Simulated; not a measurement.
# I(V) of Li(100) / 1 layer CaO / Li(100)

Wanted: I(V), the biased transmission and the potential profile of Li(100) / 1 layer CaO / Li(100).

Method: plane-wave DFT, PBE+D3(BJ), PAW files; relaxation of a short slab with its lowest layers held, in the first sound run; inputs show where later runs differ.

**1. Set-up**

The cell holds 10 atoms: 8 Li, 1 O and 1 Ca. Cell: a = 3.510 Å, b = 3.510 Å, c = 30.330 Å, α = 90.0°, β = 90.0°, γ = 90.0°. It derives from CaO and Li. Vacuum lies along c.

**2. Relaxation of a short slab**

The distances at the junction aren't known in advance. A short slab of four layers a side finds them cheaply; its lowest layers are held. D3(BJ) dispersion is added in case the barrier binds weakly; it also acts between the metal's atoms, where it tends to overbind.

Contents of input.yaml:

```yaml
crystal:
  lattice:
    - [3.51, 0.0, 0.0]
    - [0.0, 3.51, 0.0]
    - [0.0, 0.0, 30.3297491673]
  atoms:
    - { symbol: Li, position: [0.5, 0.5, 0.1978255727] }
    - { symbol: Li, position: [0.0, 0.0, 0.2556895528] }
    - { symbol: Li, position: [0.5, 0.5, 0.3135535328] }
    - { symbol: Li, position: [0.0, 0.0, 0.3714175128] }
    - { symbol: O, position: [0.0, 0.0, 0.4505436068] }
    - { symbol: Ca, position: [0.5, 0.5, 0.4505436068] }
    - { symbol: Li, position: [0.0, 0.0, 0.5296697008] }
    - { symbol: Li, position: [0.5, 0.5, 0.5875336808] }
    - { symbol: Li, position: [0.0, 0.0, 0.6453976609] }
    - { symbol: Li, position: [0.5, 0.5, 0.7032616409] }
kpoints:
  mp_grid: { grid: [7, 7, 1] }
hamiltonian:
  xc: pbe
  dispersion: d3bj
scf:
  occupations: { method: fermi_dirac, width: 0.1 }
relax:
  f_tol: 0.03
  max_steps: 80
  constraints: [{ sites: [0, 1] }]
output:
  write_potential: true
  write_density: true
  volumetric_format: npy
```

Run with:

```sh
dft run input.yaml --threads 8 --pin off --max-ram 14336MiB --backend cpu --events-out ev --progress --plain --runs-dir out
```

Numbers of over 12 decimals in the logs are rounded to 6 here.

What it wrote:

```text
Warning: crystal.symmetry: narrowed to the stabiliser of the relax constraints — unitary ops 16 → 8; lowered at sites 0, 1, 8, 9 (the operations that carried what is held of a site onto what its image site leaves free; the constrained walk keeps no symmetry that its constraints do not admit)
Engine: dft, aarch64-unknown-linux-gnu
Pseudopotentials: kind: paw
Pseudopotential: Li, paw, valence charge 3, recommended cutoff 420 eV (normal), Li.paw
Pseudopotential: O, paw, valence charge 6, recommended cutoff 420 eV (normal), O.paw
Pseudopotential: Ca, paw, valence charge 10, recommended cutoff 420 eV (normal), Ca.paw
Functional definition: PBE
  parameter kappa = 0.804
  parameter beta = 0.066725
  exchange = pbe_x(kappa = kappa, mu = beta*pi^2/3)
  correlation = pbe_c(beta = beta)
Crystal: 10 atoms, lattice volume = 373.666 Å³
Basis set: ecut = 420 eV, 7281 PW (Γ), exchange–correlation on 48×48×432 points (8 copies of the dense FFT grid, shifted against one another)
Bands: 30, of which v1, the nominal top of the filled ones, is band 20 counted from 1 (19 counted from 0)
Symmetry: 8 space group operations
k-points: 10 of 49
Non-local potential: Li, projectors of the file, l = 0: 3, l = 1: 2, l = 2: 1
Non-local potential: O, projectors of the file, l = 0: 2, l = 1: 2, l = 2: 1
Non-local potential: Ca, projectors of the file, l = 0: 3, l = 1: 2, l = 2: 2
PAW form: soft (Blöchl's): semilocal exchange-correlation on the pseudo side does not see the compensation charge
PAW one-centre angular grid: Li, 110 points (default); XC on 64 Gauss nodes
PAW one-centre angular grid: O, 110 points (default); XC on 64 Gauss nodes
PAW one-centre angular grid: Ca, 110 points (default); XC on 64 Gauss nodes
Initial density: superposition of atomic densities (neutral atoms: chi_scale 0, normalization atom), corrected by the library's trained network
Initial wavefunctions: pseudopotential atomic-orbital guess
Functional: x = pbe(κ = 0.804, μ = 0.219515), c = pbe(β = 0.066725)
SCF iter   1: F=—  HF=-4025.302644 eV  |F-HF|=—  |Δ(HF+E_count)|=         —  Δρ=3.41e-3  dr2=2.68e0  ethr=1.77e-3  ⟨swp⟩=10.3  Hψ=1863  notcnv=0  defer=2
preconditioner: auto → LDOS  [metal: Δε(μ)=0.090 eV  Ē_g=4.234 eV  σ=0.100 eV  W_gap=0.22  n_scr=38 (ndim 8)  ℏωp=7.2 eV  f_vac=0.370  D(μ)=5.25/eV (n_scr^D=14)  β→1.0]
SCF iter   2: F=—  HF=-4025.210389 eV  |F-HF|=—  |Δ(HF+E_count)|=   9.23e-2  Δρ=2.31e-3  dr2=4.19e-2  ethr=1.77e-3  ⟨swp⟩=2.6  Hψ=413  notcnv=0  defer=2
SCF iter   3: F=—  HF=-4025.210777 eV  |F-HF|=—  |Δ(HF+E_count)|=   3.87e-4  Δρ=1.72e-3  dr2=1.53e-2  ethr=1.05e-4  ⟨swp⟩=2.0  Hψ=475  notcnv=0  defer=2
SCF iter   4: F=—  HF=-4025.208706 eV  |F-HF|=—  |Δ(HF+E_count)|=   2.07e-3  Δρ=2.62e-4  dr2=1.05e-3  ethr=3.83e-5  ⟨swp⟩=2.0  Hψ=387  notcnv=0  defer=2
SCF iter   5: F=—  HF=-4025.208713 eV  |F-HF|=—  |Δ(HF+E_count)|=   7.57e-6  Δρ=5.15e-5  dr2=4.97e-5  ethr=2.63e-6  ⟨swp⟩=1.6  Hψ=310  notcnv=0  defer=2
SCF iter   6: F=-4025.208723 eV  HF=-4025.208723 eV  |F-HF|=1.62e-7  |Δ(HF+E_count)|=   9.91e-6  Δρ=1.66e-5  dr2=3.03e-6  ethr=5.63e-8  ⟨swp⟩=9.9  Hψ=2159  notcnv=0
SCF 1 converged in 6 iterations: F = -4025.208723 eV  dr2 = 3.03e-6
  greatest PAW one-centre occupation: 1.000 electrons in one spin orbital (limit 2), on the Li atom at site 9 (counted from 0), in its partial waves of l = 0
relax step   1: F+E_penalty+E_count = -4025.20872300 eV  Δ(F+E_penalty+E_count) = +0.000e0 eV  max|allowed force component| = 4.915e-1 eV/Å  Δτ_max = 0.0000 Å  (6 SCF iters, dr2 threshold 2.25e-5 eV, accepted)
Initial density: handed on by an earlier stage of this run
Initial wavefunctions: those handed on with the density
iter 1 solved again at ethr=5.32e-4 eV; its pass at ethr=3.10e-3 eV (dr2=2.13e-1 eV) is discarded
SCF iter   1: F=—  HF=-4025.393923 eV  |F-HF|=—  |Δ(HF+E_count)|=         —  Δρ=2.29e-3  dr2=2.14e-1  ethr=5.32e-4  ⟨swp⟩=1.0  Hψ=1264  notcnv=0  defer=1
preconditioner: auto → LDOS  [metal: Δε(μ)=0.060 eV  Ē_g=4.482 eV  σ=0.100 eV  W_gap=0.15  n_scr=38 (ndim 8)  ℏωp=7.2 eV  f_vac=0.376  D(μ)=5.27/eV (n_scr^D=14)  β→1.0]
SCF iter   2: F=—  HF=-4025.378695 eV  |F-HF|=—  |Δ(HF+E_count)|=   1.52e-2  Δρ=1.15e-3  dr2=8.62e-3  ethr=5.32e-4  ⟨swp⟩=1.9  Hψ=334  notcnv=0  defer=1
SCF iter   3: F=—  HF=-4025.379419 eV  |F-HF|=—  |Δ(HF+E_count)|=   7.24e-4  Δρ=1.20e-3  dr2=4.77e-3  ethr=2.16e-5  ⟨swp⟩=2.0  Hψ=433  notcnv=0  defer=1
SCF iter   4: F=—  HF=-4025.378516 eV  |F-HF|=—  |Δ(HF+E_count)|=   9.03e-4  Δρ=2.38e-4  dr2=2.85e-4  ethr=1.19e-5  ⟨swp⟩=2.0  Hψ=354  notcnv=0  defer=1
SCF iter   5: F=—  HF=-4025.378521 eV  |F-HF|=—  |Δ(HF+E_count)|=   4.76e-6  Δρ=4.98e-5  dr2=2.22e-5  ethr=7.13e-7  ⟨swp⟩=2.0  Hψ=383  notcnv=0  defer=1
SCF iter   6: F=-4025.378523 eV  HF=-4025.378524 eV  |F-HF|=1.67e-6  |Δ(HF+E_count)|=   3.42e-6  Δρ=1.80e-5  dr2=4.04e-6  ethr=3.77e-8  ⟨swp⟩=9.9  Hψ=2170  notcnv=0
SCF 2 converged in 6 iterations: F = -4025.378523 eV  dr2 = 4.04e-6
  greatest PAW one-centre occupation: 1.000 electrons in one spin orbital (limit 2), on the Li atom at site 0 (counted from 0), in its partial waves of l = 0
relax step   2: F+E_penalty+E_count = -4025.37852276 eV  Δ(F+E_penalty+E_count) = -1.698e-1 eV  max|allowed force component| = 3.639e-1 eV/Å  Δτ_max = 0.1909 Å  (6 SCF iters, dr2 threshold 1.51e-5 eV, accepted)
iter 1 solved again at ethr=5.99e-4 eV; its pass at ethr=3.10e-3 eV (dr2=2.40e-1 eV) is discarded
SCF iter   1: F=—  HF=-4025.524080 eV  |F-HF|=—  |Δ(HF+E_count)|=         —  Δρ=3.53e-3  dr2=2.37e-1  ethr=5.99e-4  ⟨swp⟩=1.1  Hψ=1255  notcnv=0
preconditioner: auto → LDOS  [metal: Δε(μ)=0.031 eV  Ē_g=4.637 eV  σ=0.100 eV  W_gap=0.08  n_scr=38 (ndim 8)  ℏωp=7.2 eV  f_vac=0.379  D(μ)=5.43/eV (n_scr^D=14)  β→1.0]
SCF iter   2: F=—  HF=-4025.504005 eV  |F-HF|=—  |Δ(HF+E_count)|=   2.01e-2  Δρ=2.65e-3  dr2=3.05e-2  ethr=5.92e-4  ⟨swp⟩=2.0  Hψ=469  notcnv=0
SCF iter   3: F=—  HF=-4025.502323 eV  |F-HF|=—  |Δ(HF+E_count)|=   1.68e-3  Δρ=2.09e-3  dr2=1.41e-2  ethr=7.64e-5  ⟨swp⟩=2.0  Hψ=529  notcnv=0
SCF iter   4: F=—  HF=-4025.499566 eV  |F-HF|=—  |Δ(HF+E_count)|=   2.76e-3  Δρ=3.15e-4  dr2=6.11e-4  ethr=3.54e-5  ⟨swp⟩=2.0  Hψ=340  notcnv=0
SCF iter   5: F=—  HF=-4025.499532 eV  |F-HF|=—  |Δ(HF+E_count)|=   3.36e-5  Δρ=6.13e-5  dr2=2.29e-5  ethr=1.53e-6  ⟨swp⟩=2.0  Hψ=365  notcnv=0
SCF iter   6: F=-4025.499533 eV  HF=-4025.499534 eV  |F-HF|=1.04e-6  |Δ(HF+E_count)|=   1.72e-6  Δρ=1.86e-5  dr2=2.39e-6  ethr=2.07e-8  ⟨swp⟩=10.0  Hψ=2168  notcnv=0
SCF 3 converged in 6 iterations: F = -4025.499533 eV  dr2 = 2.39e-6
  greatest PAW one-centre occupation: 1.000 electrons in one spin orbital (limit 2), on the Li atom at site 3 (counted from 0), in its partial waves of l = 0
relax step   3: F+E_penalty+E_count = -4025.49953318 eV  Δ(F+E_penalty+E_count) = -1.210e-1 eV  max|allowed force component| = 1.305e-1 eV/Å  Δτ_max = 0.1948 Å  (6 SCF iters, dr2 threshold 8.28e-6 eV, accepted)
[... from here on, the SCF cycles and remarks between the steps are left out ...]
relax step   4: F+E_penalty+E_count = -4025.54745044 eV  Δ(F+E_penalty+E_count) = -4.792e-2 eV  max|allowed force component| = 1.766e-1 eV/Å  Δτ_max = 0.1947 Å  (7 SCF iters, dr2 threshold 2.19e-6 eV, accepted)
relax step   5: F+E_penalty+E_count = -4025.57797786 eV  Δ(F+E_penalty+E_count) = -3.053e-2 eV  max|allowed force component| = 1.713e-1 eV/Å  Δτ_max = 0.1931 Å  (6 SCF iters, dr2 threshold 4.01e-6 eV, accepted)
relax step   6: F+E_penalty+E_count = -4025.61069633 eV  Δ(F+E_penalty+E_count) = -3.272e-2 eV  max|allowed force component| = 7.219e-2 eV/Å  Δτ_max = 0.1958 Å  (5 SCF iters, dr2 threshold 2.76e-5 eV, accepted)
relax step   7: F+E_penalty+E_count = -4025.63312532 eV  Δ(F+E_penalty+E_count) = -2.243e-2 eV  max|allowed force component| = 4.694e-2 eV/Å  Δτ_max = 0.1931 Å  (7 SCF iters, dr2 threshold 9.26e-7 eV, accepted)
relax step   8: F+E_penalty+E_count = -4025.65432860 eV  Δ(F+E_penalty+E_count) = -2.120e-2 eV  max|allowed force component| = 4.133e-2 eV/Å  Δτ_max = 0.1938 Å  (9 SCF iters, accepted)
relax step   9: F+E_penalty+E_count = -4025.67868539 eV  Δ(F+E_penalty+E_count) = -2.436e-2 eV  max|allowed force component| = 4.836e-2 eV/Å  Δτ_max = 0.1959 Å  (9 SCF iters, accepted)
relax step  10: F+E_penalty+E_count = -4025.70235997 eV  Δ(F+E_penalty+E_count) = -2.367e-2 eV  max|allowed force component| = 6.172e-2 eV/Å  Δτ_max = 0.1947 Å  (8 SCF iters, dr2 threshold 1.81e-6 eV, accepted)
relax step  11: F+E_penalty+E_count = -4025.71074896 eV  Δ(F+E_penalty+E_count) = -8.389e-3 eV  max|allowed force component| = 1.106e-1 eV/Å  Δτ_max = 0.1917 Å  (7 SCF iters, dr2 threshold 3.81e-6 eV, accepted)
relax step  12: F+E_penalty+E_count = -4025.72673294 eV  Δ(F+E_penalty+E_count) = -1.598e-2 eV  max|allowed force component| = 8.908e-2 eV/Å  Δτ_max = 0.1931 Å  (7 SCF iters, dr2 threshold 1.22e-5 eV, accepted)
relax step  13: F+E_penalty+E_count = -4025.73005738 eV  Δ(F+E_penalty+E_count) = -3.324e-3 eV  max|allowed force component| = 1.320e-1 eV/Å  Δτ_max = 0.1938 Å  (6 SCF iters, dr2 threshold 5.14e-6 eV, accepted)
relax step  14: F+E_penalty+E_count = -4025.73273850 eV  Δ(F+E_penalty+E_count) = -2.681e-3 eV  max|allowed force component| = 3.463e-2 eV/Å  Δτ_max = 0.0694 Å  (6 SCF iters, dr2 threshold 1.13e-5 eV, accepted)
SCF iter   1: F=—  HF=-4025.735029 eV  |F-HF|=—  |Δ(HF+E_count)|=         —  Δρ=9.51e-4  dr2=9.27e-2  ethr=1.49e-3  ⟨swp⟩=3.4  Hψ=739  notcnv=0  defer=1
preconditioner: auto → LDOS  [metal: Δε(μ)=0.092 eV  Ē_g=4.710 eV  σ=0.100 eV  W_gap=0.23  n_scr=38 (ndim 8)  ℏωp=7.2 eV  f_vac=0.439  D(μ)=4.78/eV (n_scr^D=14)  β→1.0]
SCF iter   2: F=—  HF=-4025.733357 eV  |F-HF|=—  |Δ(HF+E_count)|=   1.67e-3  Δρ=3.88e-4  dr2=4.30e-3  ethr=2.32e-4  ⟨swp⟩=1.2  Hψ=382  notcnv=0  defer=1
SCF iter   3: F=—  HF=-4025.733020 eV  |F-HF|=—  |Δ(HF+E_count)|=   3.37e-4  Δρ=1.82e-4  dr2=2.07e-4  ethr=1.08e-5  ⟨swp⟩=2.0  Hψ=396  notcnv=0  defer=1
SCF iter   4: F=—  HF=-4025.733012 eV  |F-HF|=—  |Δ(HF+E_count)|=   7.82e-6  Δρ=8.35e-5  dr2=3.82e-5  ethr=5.17e-7  ⟨swp⟩=2.0  Hψ=388  notcnv=0  defer=1
SCF iter   5: F=—  HF=-4025.733018 eV  |F-HF|=—  |Δ(HF+E_count)|=   6.37e-6  Δρ=2.16e-5  dr2=5.18e-6  ethr=9.56e-8  ⟨swp⟩=2.1  Hψ=379  notcnv=0  defer=1
SCF iter   6: F=—  HF=-4025.733019 eV  |F-HF|=—  |Δ(HF+E_count)|=   4.44e-7  Δρ=1.84e-5  dr2=1.44e-6  ethr=1.29e-8  ⟨swp⟩=2.0  Hψ=407  notcnv=0  defer=1
SCF iter   7: F=-4025.733019 eV  HF=-4025.733019 eV  |F-HF|=1.30e-8  |Δ(HF+E_count)|=   1.02e-7  Δρ=2.48e-6  dr2=8.34e-8  ethr=2.50e-10  ⟨swp⟩=7.5  Hψ=1771  notcnv=0
SCF 15 converged in 7 iterations: F = -4025.733019 eV  dr2 = 8.34e-8
relax step  15: F+E_penalty+E_count = -4025.73301850 eV  Δ(F+E_penalty+E_count) = -2.800e-4 eV  max|allowed force component| = 8.189e-3 eV/Å  Δτ_max = 0.0361 Å  (7 SCF iters, accepted)
NSCF: frozen V_eff on 10 k-points
the band table was solved once a step of the walk had ended and its energy, with any forces and stress, was formed, with the checks that follow a solve (1770 applications of the Hamiltonian). They found nothing against the state; the energy, forces and stress were not computed again (output.eigenvalues in the input reference)
WARN: The output density's exchange-correlation potential varies sharply where the density is thin. Do not read a vacuum level from v_tot or v_xc, or from such a field of the output density. On a cell that repeats whose density bears no net charge and no dipole along the vacuum's axis use v_es (v_loc + v_h of the components); under efield.dipole_correction with no amplitude use v_es + v_field, which holds any externa [...]
SCF converged after 7 iterations
Free energy (F): -4025.733019 eV
Harris-Foulkes:  -4025.733019 eV  (|F-HF|=1.30e-8)
Internal energy: -4025.573158 eV  (E = F + TS)
E sigma→0 (E₀):  -4025.653088 eV
Entropy (-TS):   -0.159860 eV (-15.986 meV/atom)
Fermi energy:    -0.096008 eV
--- Per-component energies (eV) ---
  E_band       = -1034.827896
  E_kinetic    = 624.063580
  E_local      = -23942.022714  (includes V_loc(G=0)·N_el)
  E_nonlocal   = -154.393268
  E_hartree    = 11504.466911
  E_xc         = -292.745451
  E_vxc        = -370.546265  (∫ρ·V_xc dr)
  E_paw        = -1184.159756  (= ΣΔE_a)
  E_vpaw       = -200.860329  (= ΣTr[D̂ρ^β])
  E_aug_tail   = 0.002509  (compensation charges beyond the density's cutoff)
  E_ewald      = 9420.859278
  E_disp       = -1.644248  (pairwise vdW)
  E_smearing   = -0.159860  (= −TS)
  E_closure    = 0.000000  (closes the sum)
  Σ components = -4025.733019   (vs F -4025.733019, Δ=0.00e0)
--- Forces (eV/Å), atoms counted from 1 ---
  atom   1  Li     0.00000000     0.00000000     0.06052040
  atom   2  Li     0.00000000     0.00000000    -0.06065922
  atom   3  Li     0.00000000     0.00000000     0.00818870
  atom   4  Li     0.00000000     0.00000000    -0.00135901
  atom   5  O     -0.00000000     0.00000000    -0.00676914
  atom   6  Ca     0.00000000     0.00000000     0.00077191
  atom   7  Li     0.00000000     0.00000000    -0.00032689
  atom   8  Li     0.00000000     0.00000000    -0.00088181
  atom   9  Li     0.00000000     0.00000000     0.00076394
  atom  10  Li    -0.00000000     0.00000000    -0.00032351
  max |Σ_I F_I| component: 7.46e-5 eV/Å
--- Band table (eV; the first three rows and the last of 10) ---
  k-point 0: bands = [... 16 lower, -3.3519, -3.1977, -2.2448, -1.8358, -0.4646, -0.0111, 1.3453, 1.4445, ... 6 higher]
  k-point 1: bands = [... 16 lower, -3.1161, -3.0253, -2.0042, -1.6697, -0.2520, 0.1550, 1.5374, 1.8187, ... 6 higher]
  k-point 2: bands = [... 16 lower, -2.5617, -2.5002, -1.4116, -1.1795, 0.2490, 0.5486, 1.1967, 1.2298, ... 6 higher]
  k-point 9: bands = [... 16 lower, -0.3425, -0.1604, 0.1017, 0.4887, 0.7795, 1.1368, 1.2287, 2.1509, ... 6 higher]
--- Relaxed structure (15 steps of the walk, 15 accepted, 0 SCFs on fresh bases) ---
  F+E_penalty+E_count = -4025.73301850 eV   max|allowed force component| = 8.189e-3 eV/Å
  atoms:
    - { symbol: Li, position: [0.5, 0.5, 0.19782557271] }
    - { symbol: Li, position: [0.0, 0.0, 0.25568955276] }
    - { symbol: Li, position: [0.5, 0.5, 0.301159] }
    - { symbol: Li, position: [0, 0.0, 0.355879] }
    - { symbol: O, position: [0, 0.0, 0.418549] }
    - { symbol: Ca, position: [0.5, 0.5, 0.418542] }
    - { symbol: Li, position: [0, 0.0, 0.481199] }
    - { symbol: Li, position: [0.5, 0.5, 0.535700] }
    - { symbol: Li, position: [0, 0.0, 0.581532] }
    - { symbol: Li, position: [0.5, 0.5, 0.636934] }
```

Run time: 22 s. Hardware: 8 threads of Arm Neoverse V2, shared host; peak memory 0.83 GiB.

The steps of the relaxation:

| step | energy less that of the first step (eV) | largest force component (eV/Å) |
| --- | --- | --- |
| 1 | 0.0000 | 0.4915 |
| 2 | -0.1698 | 0.3639 |
| 3 | -0.2908 | 0.1305 |
| 4 | -0.3387 | 0.1766 |
| 5 | -0.3693 | 0.1713 |
| 6 | -0.4020 | 0.0722 |
| 7 | -0.4244 | 0.0469 |
| 8 | -0.4456 | 0.0413 |
| 9 | -0.4700 | 0.0484 |
| 10 | -0.4936 | 0.0617 |
| 11 | -0.5020 | 0.1106 |
| 12 | -0.5180 | 0.0891 |
| 13 | -0.5213 | 0.1320 |
| 14 | -0.5240 | 0.0346 |
| 15 | -0.5243 | 0.0082 |

The atoms that moved most (Å):

| atom | dx | dy | dz | length |
| --- | --- | --- | --- | --- |
| Li10 | 0.000 | 0.000 | -2.012 | 2.012 |
| Li9 | 0.000 | 0.000 | -1.937 | 1.937 |
| Li8 | 0.000 | 0.000 | -1.572 | 1.572 |
| Li7 | 0.000 | 0.000 | -1.470 | 1.470 |
| Ca6 | 0.000 | 0.000 | -0.971 | 0.971 |
| O5 | 0.000 | 0.000 | -0.970 | 0.970 |
| Li4 | 0.000 | 0.000 | -0.471 | 0.471 |
| Li3 | 0.000 | 0.000 | -0.376 | 0.376 |

Numbers from this step:

```
free energy             : -4025.7330 eV
energy at zero smearing : -4025.6531 eV
Fermi energy            : -0.09601 eV
```

One spacing between layers goes from 1.75 Å at the start to 1.38 Å. The largest force component on a free atom ends at 0.0082 eV/Å, under the tolerance of 0.03, after 15 steps.

(Continued in part 2 of 2.)

[Logs are printed without paths, hosts, clocks, repeated set-up lines and the standing remarks that a program may print on its own settings, such as how far it seeks lower states.]

[Hosts, paths, dates, database ids (printed as entryN), source tags and the programs' standing remarks are cut or masked in the printed files.]
